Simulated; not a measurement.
# Phonon-limited resistivity of TaCr2 in the C11b ordering

The plan: relax TaCr2 in the C11b ordering, check its phonons, and, if the lattice is stable, compute its Eliashberg function and ρ(T).

Calculated with an electronic-structure code; DFT PBE, scalar-relativistic, plane waves, PAW, in the first sound run; inputs show where later runs differ.

The structure was built from a prototype and need not be the compound's stable phase.

### Step 1. Starting point

Symmetry: I4/mmm, No. 139, tetragonal system. The conventional cell has a = 3.037 Å, b = 3.037 Å, c = 9.111 Å, α = 90.00°, β = 90.00°, γ = 90.00°. Nearest to Ta lie 8 Cr at 2.63 Å. Cr has 4 Ta at 2.63 Å and 4 Cr at 2.63 Å nearest. Farther neighbours are not listed.

As a file:

```cif
data_structure
_symmetry_space_group_name_H-M 'P 1'
_symmetry_Int_Tables_number 1
_cell_length_a 3.0371
_cell_length_b 3.0371
_cell_length_c 5.0364
_cell_angle_alpha 72.452
_cell_angle_beta 72.452
_cell_angle_gamma 90.000
_cell_volume 42.02
loop_
_atom_site_label
_atom_site_type_symbol
_atom_site_fract_x
_atom_site_fract_y
_atom_site_fract_z
_atom_site_occupancy
Ta1 Ta 0.00000 0.00000 0.00000 1
Cr2 Cr 0.66667 0.66667 0.66667 1
Cr3 Cr 0.33333 0.33333 0.33333 1
```

### Step 2. Rough relaxation

The start is far from rest, so a relaxation with loose thresholds does the first part.

The input, input.yaml:

```yaml
crystal:
  lattice:
    - [3.03708, 0.0, 0.0]
    - [0.0, 3.03708, 0.0]
    - [1.51854, 1.51854, 4.55561]
  atoms:
    - { symbol: Ta, position: [0.0, 0.0, 0.0] }
    - { symbol: Cr, position: [0.66666667, 0.66666667, 0.66666667] }
    - { symbol: Cr, position: [0.33333333, 0.33333333, 0.33333333] }
kpoints:
  mp_grid: { grid: [8, 8, 8] }
hamiltonian:
  xc: pbe
scf:
  occupations: { method: gaussian, width: 0.1 }
output:
  forces: true
  stress: true
  eigenvalues: true
relax:
  adjacent_minimum: "off"
  f_tol: 0.05
  max_steps: 80
  cell: { stress_tol: 0.5 }
```

The run is started by

```
$ dft run input.yaml --threads 4 --pin off --max-ram 8192MiB --backend cpu --events-out ev --progress --plain --runs-dir out
```

Numbers of over 12 decimals in the logs are rounded to 6 here.

The log of the run:

```text
The last accepted step is kept in <dir> (removed where the run ends without a failure and the disk answers)
Engine: dft, aarch64-unknown-linux-gnu
Pseudopotentials: kind: paw
Pseudopotential: Ta, paw, valence charge 13, recommended cutoff 420 eV (normal), Ta.paw
Pseudopotential: Cr, paw, valence charge 14, recommended cutoff 420 eV (normal), Cr.paw
Functional definition: PBE
  parameter kappa = 0.804
  parameter beta = 0.066725
  exchange = pbe_x(kappa = kappa, mu = beta*pi^2/3)
  correlation = pbe_c(beta = beta)
Crystal: 3 atoms, lattice volume = 42.020 Å³
Basis set: ecut = 420 eV, 779 PW (Γ), exchange–correlation on 48×48×72 points (8 copies of the dense FFT grid, shifted against one another)
Bands: 25, of which v1, the nominal top of the filled ones, is band 21 counted from 1 (20 counted from 0)
Symmetry: 16 space group operations
Space group: I4/mmm (ITA 139), of the structure as read, at distance tolerance 3.5e-5 Å
k-points: 59 of 512
Non-local potential: Ta, projectors of the file, l = 0: 3, l = 1: 2, l = 2: 2, l = 3: 1
Non-local potential: Cr, projectors of the file, l = 0: 3, l = 1: 2, l = 2: 3, l = 3: 1
PAW form: soft (Blöchl's): semilocal exchange-correlation on the pseudo side does not see the compensation charge
PAW one-centre angular grid: Ta, 590 points (default); XC on 64 Gauss nodes
PAW one-centre angular grid: Cr, 590 points (default); XC on 64 Gauss nodes
Initial density: superposition of atomic densities (neutral atoms: chi_scale 0, normalization atom), corrected by the library's trained network
Initial wavefunctions: pseudopotential atomic-orbital guess
Functional: x = pbe(κ = 0.804, μ = 0.219515), c = pbe(β = 0.066725)
SCF iter   1: F=—  HF=-16687.538970 eV  |F-HF|=—  |Δ(HF+E_count)|=         —  Δρ=6.23e-3  dr2=3.04e-2  ethr=1.77e-3  ⟨swp⟩=3.6  Hψ=4978  notcnv=0
preconditioner: auto → Kerker (q_TF=auto, 2.717 Å⁻¹)  [metal: Δε(μ)=0.017 eV  Ē_g=3.394 eV  σ=0.100 eV  W_gap=0.10  n_scr=10 (ndim 8)  ℏωp=23.6 eV  f_vac=0.000  D(μ)=2.27/eV (n_scr^D=24)]
SCF iter   2: F=—  HF=-16687.539228 eV  |F-HF|=—  |Δ(HF+E_count)|=   2.58e-4  Δρ=2.13e-3  dr2=3.64e-3  ethr=7.42e-5  ⟨swp⟩=1.6  Hψ=2014  notcnv=0
SCF iter   3: F=—  HF=-16687.539122 eV  |F-HF|=—  |Δ(HF+E_count)|=   1.06e-4  Δρ=8.77e-4  dr2=7.09e-4  ethr=8.87e-6  ⟨swp⟩=2.1  Hψ=1795  notcnv=0
SCF iter   4: F=—  HF=-16687.539042 eV  |F-HF|=—  |Δ(HF+E_count)|=   7.99e-5  Δρ=2.53e-4  dr2=3.25e-5  ethr=1.73e-6  ⟨swp⟩=2.0  Hψ=1935  notcnv=0
SCF iter   5: F=—  HF=-16687.539034 eV  |F-HF|=—  |Δ(HF+E_count)|=   7.98e-6  Δρ=3.92e-5  dr2=6.88e-7  ethr=7.92e-8  ⟨swp⟩=2.0  Hψ=1916  notcnv=0
SCF iter   6: F=-16687.539034 eV  HF=-16687.539034 eV  |F-HF|=3.05e-8  |Δ(HF+E_count)|=   4.94e-8  Δρ=1.50e-5  dr2=6.80e-8  ethr=2.44e-10  ⟨swp⟩=5.5  Hψ=6120  notcnv=0
SCF 1 converged in 6 iterations: F = -16687.539034 eV  dr2 = 6.80e-8
  greatest PAW one-centre occupation: 1.000 electrons in one spin orbital (limit 2), on the Cr atom at site 2 (counted from 0), in its partial waves of l = 0
relax step   1: F+E_penalty+E_count = -16687.53903380 eV  Δ(F+E_penalty+E_count) = +0.000e0 eV  max|allowed force component| = 1.618e0 eV/Å  Δτ_max = 0.0000 Å  P = -1.589 GPa  Ω = 42.020 Å³  (6 SCF iters, dr2 threshold 1.00e-7 eV, accepted)
Crystal: 3 atoms, lattice volume = 41.524 Å³
Initial density: handed on by an earlier stage of this run
Initial wavefunctions: those handed on with the density
iter 1 solved again at ethr=6.48e-4 eV; its pass at ethr=3.10e-3 eV (dr2=2.66e-1 eV) is discarded
SCF iter   1: F=—  HF=-16687.699643 eV  |F-HF|=—  |Δ(HF+E_count)|=         —  Δρ=2.54e-2  dr2=2.66e-1  ethr=6.48e-4  ⟨swp⟩=1.0  Hψ=8157  notcnv=0
preconditioner: auto → Kerker (q_TF=auto, 2.723 Å⁻¹)  [metal: Δε(μ)=0.030 eV  Ē_g=3.451 eV  σ=0.100 eV  W_gap=0.17  n_scr=10 (ndim 8)  ℏωp=23.8 eV  f_vac=0.000  D(μ)=1.89/eV (n_scr^D=12)]
SCF iter   2: F=—  HF=-16687.663453 eV  |F-HF|=—  |Δ(HF+E_count)|=   3.62e-2  Δρ=1.29e-2  dr2=6.61e-2  ethr=6.48e-4  ⟨swp⟩=2.0  Hψ=1703  notcnv=0
SCF iter   3: F=—  HF=-16687.653135 eV  |F-HF|=—  |Δ(HF+E_count)|=   1.03e-2  Δρ=2.80e-3  dr2=4.96e-3  ethr=1.61e-4  ⟨swp⟩=2.8  Hψ=2745  notcnv=0
SCF iter   4: F=—  HF=-16687.652713 eV  |F-HF|=—  |Δ(HF+E_count)|=   4.23e-4  Δρ=1.04e-3  dr2=4.27e-4  ethr=1.21e-5  ⟨swp⟩=2.0  Hψ=1840  notcnv=0
SCF iter   5: F=—  HF=-16687.652641 eV  |F-HF|=—  |Δ(HF+E_count)|=   7.15e-5  Δρ=2.29e-4  dr2=2.81e-5  ethr=1.04e-6  ⟨swp⟩=2.0  Hψ=1886  notcnv=0
SCF iter   6: F=—  HF=-16687.652641 eV  |F-HF|=—  |Δ(HF+E_count)|=   1.86e-7  Δρ=6.50e-5  dr2=2.32e-6  ethr=6.86e-8  ⟨swp⟩=2.0  Hψ=1977  notcnv=0
SCF iter   7: F=-16687.652641 eV  HF=-16687.652641 eV  |F-HF|=2.74e-8  |Δ(HF+E_count)|=   3.29e-7  Δρ=9.96e-6  dr2=5.18e-8  ethr=7.32e-10  ⟨swp⟩=5.2  Hψ=6096  notcnv=0
SCF 2 converged in 7 iterations: F = -16687.652641 eV  dr2 = 5.18e-8
relax step   2: F+E_penalty+E_count = -16687.65264101 eV  Δ(F+E_penalty+E_count) = -1.136e-1 eV  max|allowed force component| = 5.155e-1 eV/Å  Δτ_max = 0.1008 Å  P = -0.106 GPa  Ω = 41.524 Å³  energy of the carried Pulay correction = +2.224e-4 eV  (7 SCF iters, dr2 threshold 3.00e-7 eV, accepted)
Crystal: 3 atoms, lattice volume = 41.323 Å³
Basis set: ecut = 420 eV, 795 PW (Γ), exchange–correlation on 48×48×72 points (8 copies of the dense FFT grid, shifted against one another)
iter 1 solved again at ethr=1.58e-5 eV; its pass at ethr=3.10e-3 eV (dr2=6.48e-3 eV) is discarded
SCF iter   1: F=—  HF=-16687.690317 eV  |F-HF|=—  |Δ(HF+E_count)|=         —  Δρ=5.69e-3  dr2=6.59e-3  ethr=1.58e-5  ⟨swp⟩=1.9  Hψ=8086  notcnv=0
preconditioner: auto → Kerker (q_TF=auto, 2.725 Å⁻¹)  [metal: Δε(μ)=0.005 eV  Ē_g=3.502 eV  σ=0.100 eV  W_gap=0.03  n_scr=10 (ndim 8)  ℏωp=23.8 eV  f_vac=0.000  D(μ)=2.33/eV (n_scr^D=24)]
SCF iter   2: F=—  HF=-16687.690164 eV  |F-HF|=—  |Δ(HF+E_count)|=   1.53e-4  Δρ=3.02e-3  dr2=1.53e-3  ethr=1.58e-5  ⟨swp⟩=1.8  Hψ=1644  notcnv=0
SCF iter   3: F=—  HF=-16687.690275 eV  |F-HF|=—  |Δ(HF+E_count)|=   1.11e-4  Δρ=8.50e-4  dr2=2.13e-4  ethr=3.73e-6  ⟨swp⟩=2.4  Hψ=2428  notcnv=0
SCF iter   4: F=—  HF=-16687.690272 eV  |F-HF|=—  |Δ(HF+E_count)|=   3.04e-6  Δρ=1.79e-4  dr2=1.17e-5  ethr=5.18e-7  ⟨swp⟩=2.0  Hψ=1904  notcnv=0
SCF iter   5: F=—  HF=-16687.690272 eV  |F-HF|=—  |Δ(HF+E_count)|=   4.00e-7  Δρ=4.32e-5  dr2=4.62e-7  ethr=2.86e-8  ⟨swp⟩=2.0  Hψ=1685  notcnv=0
SCF iter   6: F=-16687.690271 eV  HF=-16687.690271 eV  |F-HF|=3.98e-8  |Δ(HF+E_count)|=   6.06e-8  Δρ=1.25e-5  dr2=6.25e-8  ethr=7.32e-10  ⟨swp⟩=4.2  Hψ=4785  notcnv=0
SCF 3 converged in 6 iterations: F = -16687.690271 eV  dr2 = 6.25e-8
relax step   3: F+E_penalty+E_count = -16687.69027144 eV  Δ(F+E_penalty+E_count) = -3.763e-2 eV  max|allowed force component| = 1.760e-2 eV/Å  Δτ_max = 0.0098 Å  P = +0.931 GPa  Ω = 41.323 Å³  energy of the carried Pulay correction = +3.136e-4 eV  (6 SCF iters, dr2 threshold 3.00e-7 eV, accepted)
[...]
relax step   4: F+E_penalty+E_count = -16687.69201163 eV  Δ(F+E_penalty+E_count) = -1.740e-3 eV  max|allowed force component| = 1.566e-2 eV/Å  Δτ_max = 0.0026 Å  P = -0.319 GPa  Ω = 41.545 Å³  energy of the carried Pulay correction = +2.132e-4 eV  (6 SCF iters, dr2 threshold 3.00e-7 eV, accepted)
Initial wavefunctions: pseudopotential atomic-orbital guess (no wavefunctions were taken with the density)
iter 1 solved again at ethr=4.00e-8 eV; its pass at ethr=3.10e-3 eV (dr2=1.64e-5 eV) is discarded
SCF iter   1: F=—  HF=-16687.691807 eV  |F-HF|=—  |Δ(HF+E_count)|=         —  Δρ=6.87e-5  dr2=7.64e-8  ethr=4.00e-8  ⟨swp⟩=3.3  Hψ=9160  notcnv=0
preconditioner: auto → Kerker (q_TF=auto, 2.722 Å⁻¹)  [metal: Δε(μ)=0.036 eV  Ē_g=3.473 eV  σ=0.100 eV  W_gap=0.20  n_scr=10 (ndim 8)  ℏωp=23.8 eV  f_vac=0.000  D(μ)=2.28/eV (n_scr^D=24)]
SCF iter   2: F=—  HF=-16687.691810 eV  |F-HF|=—  |Δ(HF+E_count)|=   2.11e-6  Δρ=3.50e-5  dr2=2.08e-8  ethr=1.86e-10  ⟨swp⟩=2.3  Hψ=2622  notcnv=0
iter 3 did not close the SCF: its close was put off for the readings that it lacked (scf_convergence_deferred on its scf_iter line)
SCF iter   3: F=-16687.691810 eV  HF=-16687.691810 eV  |F-HF|=4.15e-8  |Δ(HF+E_count)|=   7.14e-7  Δρ=8.47e-6  dr2=1.64e-9  ethr=5.07e-11  ⟨swp⟩=2.2  Hψ=1949  notcnv=0
iter 4 did not close the SCF: its close was put off for the readings that it lacked (scf_convergence_deferred on its scf_iter line)
SCF iter   4: F=-16687.691810 eV  HF=-16687.691810 eV  |F-HF|=3.27e-11  |Δ(HF+E_count)|=   4.20e-8  Δρ=5.34e-7  dr2=1.11e-10  ethr=3.99e-12  ⟨swp⟩=2.3  Hψ=2172  notcnv=0
iter 5 did not close the SCF: its close was put off for the readings that it lacked (scf_convergence_deferred on its scf_iter line)
SCF iter   5: F=-16687.691810 eV  HF=-16687.691810 eV  |F-HF|=3.64e-12  |Δ(HF+E_count)|=  1.09e-11  Δρ=1.34e-7  dr2=7.23e-12  ethr=1.00e-12  ⟨swp⟩=1.0  Hψ=1475  notcnv=0
SCF iter   6: F=-16687.691810 eV  HF=-16687.691810 eV  |F-HF|=1.09e-11  |Δ(HF+E_count)|=  7.28e-12  Δρ=5.62e-8  dr2=1.71e-12  ethr=1.00e-12  ⟨swp⟩=1.0  Hψ=3187  notcnv=0
SCF 5 converged in 6 iterations: F = -16687.691810 eV  dr2 = 1.71e-12
relax step   5: F+E_penalty+E_count = -16687.69181027 eV  Δ(F+E_penalty+E_count) = +2.014e-4 eV  max|allowed force component| = 1.567e-2 eV/Å  Δτ_max = 0.0000 Å  P = -0.322 GPa  Ω = 41.545 Å³  stress off target by 4.58e-1 GPa  SCF on the basis re-selected at this cell (its energy is not comparable with the rows above)  (6 SCF iters)
basis re-selected at this cell: Δ(F+E_penalty+E_count) = +2.014e-4 eV, ΔP = -0.004 GPa vs the last step (what re-selecting the basis moved, of the pressure what is left beyond the Pulay correction that the steps carried, after the strain that the cell walked since its last selection, with what the two solves' SCF thresholds leave and, on support functions, any second-order correction that the steps lacked; it is no m [...]
SCF converged after 6 iterations
Free energy (F): -16687.691810 eV
Harris-Foulkes:  -16687.691810 eV  (|F-HF|=1.09e-11)
Internal energy: -16687.680413 eV  (E = F + TS)
E sigma→0 (E₀):  -16687.686112 eV
Entropy (-TS):   -0.011397 eV (-3.799 meV/atom)
Fermi energy:    18.850261 eV
--- Per-component energies (eV) ---
  E_band       = -400.239948
  E_kinetic    = 1053.023110
  E_local      = -3103.575303  (includes V_loc(G=0)·N_el)
  E_nonlocal   = 172.185993
  E_hartree    = 1316.011409
  E_xc         = -498.663475
  E_vxc        = -561.503229  (∫ρ·V_xc dr)
  E_paw        = -10786.855185  (= ΣΔE_a)
  E_vpaw       = -592.394295  (= ΣTr[D̂ρ^β])
  E_aug_tail   = 0.000891  (compensation charges beyond the density's cutoff)
  E_ewald      = -4839.807854
  E_smearing   = -0.011397  (= −TS)
  E_closure    = 0.000000  (closes the sum)
  Σ components = -16687.691810   (vs F -16687.691810, Δ=0.00e0)
--- Forces (eV/Å), atoms counted from 1 ---
  atom   1  Ta     0.00000000    -0.00000000     0.00000000
  atom   2  Cr    -0.00000000     0.00000000    -0.01566984
  atom   3  Cr    -0.00000000     0.00000000     0.01566984
  max |Σ_I F_I| component: 3.47e-18 eV/Å
--- Stress (GPa, compression-positive) ---
       -0.254567       0.000000       0.000000
        0.000000      -0.254567       0.000000
        0.000000       0.000000      -0.458044
  P = ⅓ Tr σ = -0.3224 GPa (-3.224 kbar)
--- Band table (eV; the first three rows and the last of 59) ---
  k-point 0: bands = [... 17 lower, 18.3848, 18.4402, 18.4402, 19.5235, 19.5235, 20.5483, 20.6429, 20.6712]
  k-point 1: bands = [... 17 lower, 18.4180, 18.4352, 18.4352, 19.3348, 19.3348, 20.4774, 20.5214, 20.6128]
  k-point 2: bands = [... 17 lower, 18.4285, 18.4285, 18.5061, 19.0026, 19.0026, 20.1705, 20.3033, 20.4914]
  k-point 58: bands = [... 17 lower, 17.2625, 17.2625, 19.1714, 19.1714, 20.0930, 20.3312, 20.3472, 20.4573]
--- Relaxed structure (4 steps of the walk, 4 accepted, 1 SCFs on fresh bases) ---
  F+E_penalty+E_count = -16687.69181027 eV   max|allowed force component| = 1.567e-2 eV/Å   (the final SCF, on the basis selected at the relaxed cell)
  cell:  # Å, volume = 41.5448 Å³
    - [3.012369, 0, 0.0]
    - [0, 3.012369, 0.0]
    - [1.506184, 1.506184, 4.578257]
  atoms:
    - { symbol: Ta, position: [0, 0, 0.0] }
    - { symbol: Cr, position: [0.676381, 0.676381, 0.647238] }
    - { symbol: Cr, position: [0.323619, 0.323619, 0.352762] }
```

It took 4.3 s on 4 threads of Arm Neoverse V2, shared host; peak memory 0.39 GiB; 15 s of CPU time.

Relaxation path:

```tsv
step	energy less that of the first step (eV)	largest force component (eV/Å)	pressure (GPa)	volume (Å³)
1	0.0000	1.6177	-1.59	42.02
2	-0.1136	0.5155	-0.11	41.52
3	-0.1512	0.0176	0.93	41.32
4	-0.1530	0.0157	-0.32	41.54
5*	-0.1528	0.0157	-0.32	41.54
```

Relaxation steps marked * repeat the geometry before them on a plane-wave basis chosen anew for their cell, so energy and pressure can jump there.

Forces are held to the 16 operations that the run works with; a distortion that breaks them can't arise in this run.

```tsv
conventional cell, symmetrised	before	after	change
a (Å)	3.037	3.012	-0.8 %
b (Å)	3.037	3.012	-0.8 %
c (Å)	9.111	9.157	+0.5 %
volume (Å³/atom)	14.01	13.85	-1.1 %
```

The atoms that moved most (Å, as changes of fractional coordinates times the final cell):

```tsv
atom	dx	dy	dz	length
Cr2	0.000	0.000	-0.089	0.089
Cr3	0.000	0.000	0.089	0.089
```

Final coordinates:

```
Ta Cr
1.0
     3.01237    0.00000    0.00000
     0.00000    3.01237    0.00000
     1.50618    1.50618    4.57826
Ta Cr
1 2
Direct
  0.00000 0.00000 0.00000
  0.67638 0.67638 0.64724
  0.32362 0.32362 0.35276
```

This step gave:

* pressure: -0.3224 GPa
* volume per atom: 13.85 Å³
* metallic on mesh: yes
* gap on the k-mesh: 0 eV

The largest force is now 0.016 eV/Å and the largest stress component 0.46 GPa.

### Step 3. Relaxation

The structure is brought to rest under this functional.

input.yaml, the sections that differ from step 2:

```yaml
crystal:
  lattice:
    - [3.0123686022, 0.0, 0.0]
    - [0.0, 3.0123686022, 0.0]
    - [1.5061843011, 1.5061843011, 4.5782569718]
  atoms:
    - { symbol: Ta, position: [0.0, 0.0, 0.0] }
    - { symbol: Cr, position: [0.676380948, 0.676380948, 0.647238104] }
    - { symbol: Cr, position: [0.323619052, 0.323619052, 0.352761896] }
kpoints:
  mp_grid: { grid: [10, 10, 10] }
relax:
  adjacent_minimum: "off"
  f_tol: 0.005
  max_steps: 80
  cell: { stress_tol: 0.05 }
# hamiltonian, scf, output: as in step 2
```

The log of the run:

```text
[the first part of the log is left out]
  E_vxc        = -561.596902  (∫ρ·V_xc dr)
  E_paw        = -10786.923804  (= ΣΔE_a)
  E_vpaw       = -592.507310  (= ΣTr[D̂ρ^β])
  E_aug_tail   = 0.000962  (compensation charges beyond the density's cutoff)
  E_ewald      = -4843.118343
  E_smearing   = -0.007367  (= −TS)
  E_closure    = 0.000000  (closes the sum)
  Σ components = -16687.703242   (vs F -16687.703242, Δ=0.00e0)
--- Forces (eV/Å), atoms counted from 1 ---
  atom   1  Ta     0.00000000     0.00000000     0.00000000
[...]
-0.000000      -0.004912      -0.000000
       -0.000000      -0.000000       0.022034
  P = ⅓ Tr σ = 0.0041 GPa (0.041 kbar)
--- Band table (eV; the first three rows and the last of 102) ---
[...]
--- Relaxed structure (4 steps of the walk, 4 accepted, 1 SCFs on fresh bases) ---
[...]
cell:  # Å, volume = 41.4589 Å³
    - [3.009439, 0, 0.0]
    - [0, 3.009439, 0.0]
    - [1.504720, 1.504720, 4.577688]
  atoms:
    - { symbol: Ta, position: [0, 0, 0.0] }
    - { symbol: Cr, position: [0.676378, 0.676378, 0.647244] }
    - { symbol: Cr, position: [0.323622, 0.323622, 0.352756] }
```

Wall time 6.7 s (4 threads); peak memory 0.42 GiB; 25 s of CPU time.

Little changed from the start: no atom moved by 0.005 Å and no cell edge by 0.1 %.

Numbers from this step:

```yaml
pressure: 0.004070 GPa
volume_per_atom: 13.82 Å³
```

The largest force is now 0.0016 eV/Å and the largest stress component 0.022 GPa.

### Step 4. Relaxing tightly for phonons

Residual forces and stress shift phonon frequencies, so the cell is relaxed again, with tight thresholds and the mesh and smearing of this input.

The input, input.yaml:

```yaml
crystal:
  lattice:
    - [3.0094394533, 0.0, 0.0]
    - [0.0, 3.0094394533, 0.0]
    - [1.5047197267, 1.5047197267, 4.5776882451]
  atoms:
    - { symbol: Ta, position: [0.0, 0.0, 0.0] }
    - { symbol: Cr, position: [0.6763781712, 0.6763781712, 0.6472436575] }
    - { symbol: Cr, position: [0.3236218288, 0.3236218288, 0.3527563425] }
kpoints:
  mp_grid: { grid: [10, 10, 10] }
hamiltonian:
  xc: pbe
scf:
  occupations: { method: methfessel_paxton, width: 0.2 }
output:
  forces: true
  stress: true
  eigenvalues: true
relax:
  adjacent_minimum: "off"
  f_tol: 0.001
  max_steps: 60
  cell: { stress_tol: 0.01 }
```

The log of the run:

```text
[the first part of the log is left out]
  E_vxc        = -561.604312  (∫ρ·V_xc dr)
  E_paw        = -10786.929981  (= ΣΔE_a)
  E_vpaw       = -592.518962  (= ΣTr[D̂ρ^β])
  E_aug_tail   = 0.000962  (compensation charges beyond the density's cutoff)
  E_ewald      = -4843.305333
  E_smearing   = 0.002725  (= −TS)
  E_closure    = 0.000000  (closes the sum)
  Σ components = -16687.698942   (vs F -16687.698942, Δ=0.00e0)
--- Forces (eV/Å), atoms counted from 1 ---
  atom   1  Ta     0.00000000     0.00000000     0.00000000
[...]
0.000000       0.000000       0.004887
  P = ⅓ Tr σ = 0.0017 GPa (0.017 kbar)
--- Band table (eV; the first three rows and the last of 102) ---
[...]
--- Relaxed structure (4 steps of the walk, 4 accepted, 1 SCFs on fresh bases) ---
[...]
cell:  # Å, volume = 41.4524 Å³
    - [3.008906, 0, -1.643241728208119e-11]
    - [0, 3.008906, -1.6432417267715187e-11]
    - [1.504453, 1.504453, 4.578596]
  atoms:
    - { symbol: Ta, position: [0, 0, 0] }
    - { symbol: Cr, position: [0.676397, 0.676397, 0.647206] }
    - { symbol: Cr, position: [0.323603, 0.323603, 0.352794] }
```

Wall time 6.4 s (4 threads); peak memory 0.41 GiB.

Little changed from the start: no atom moved by 0.005 Å and no cell edge by 0.1 %.

Numbers from this step:

```
pressure : 0.001700 GPa
```

The largest force is now 7.6e-4 eV/Å and the largest stress component 0.0049 GPa, small enough for phonons.

[end of part 1 of 4]

[Logs are printed without paths, hosts, clocks, repeated set-up lines and the standing remarks that a program may print on its own settings, such as how far it seeks lower states.]

[Hosts, paths, dates, database ids (printed as entryN), source tags and the programs' standing remarks are cut or masked in the printed files.]
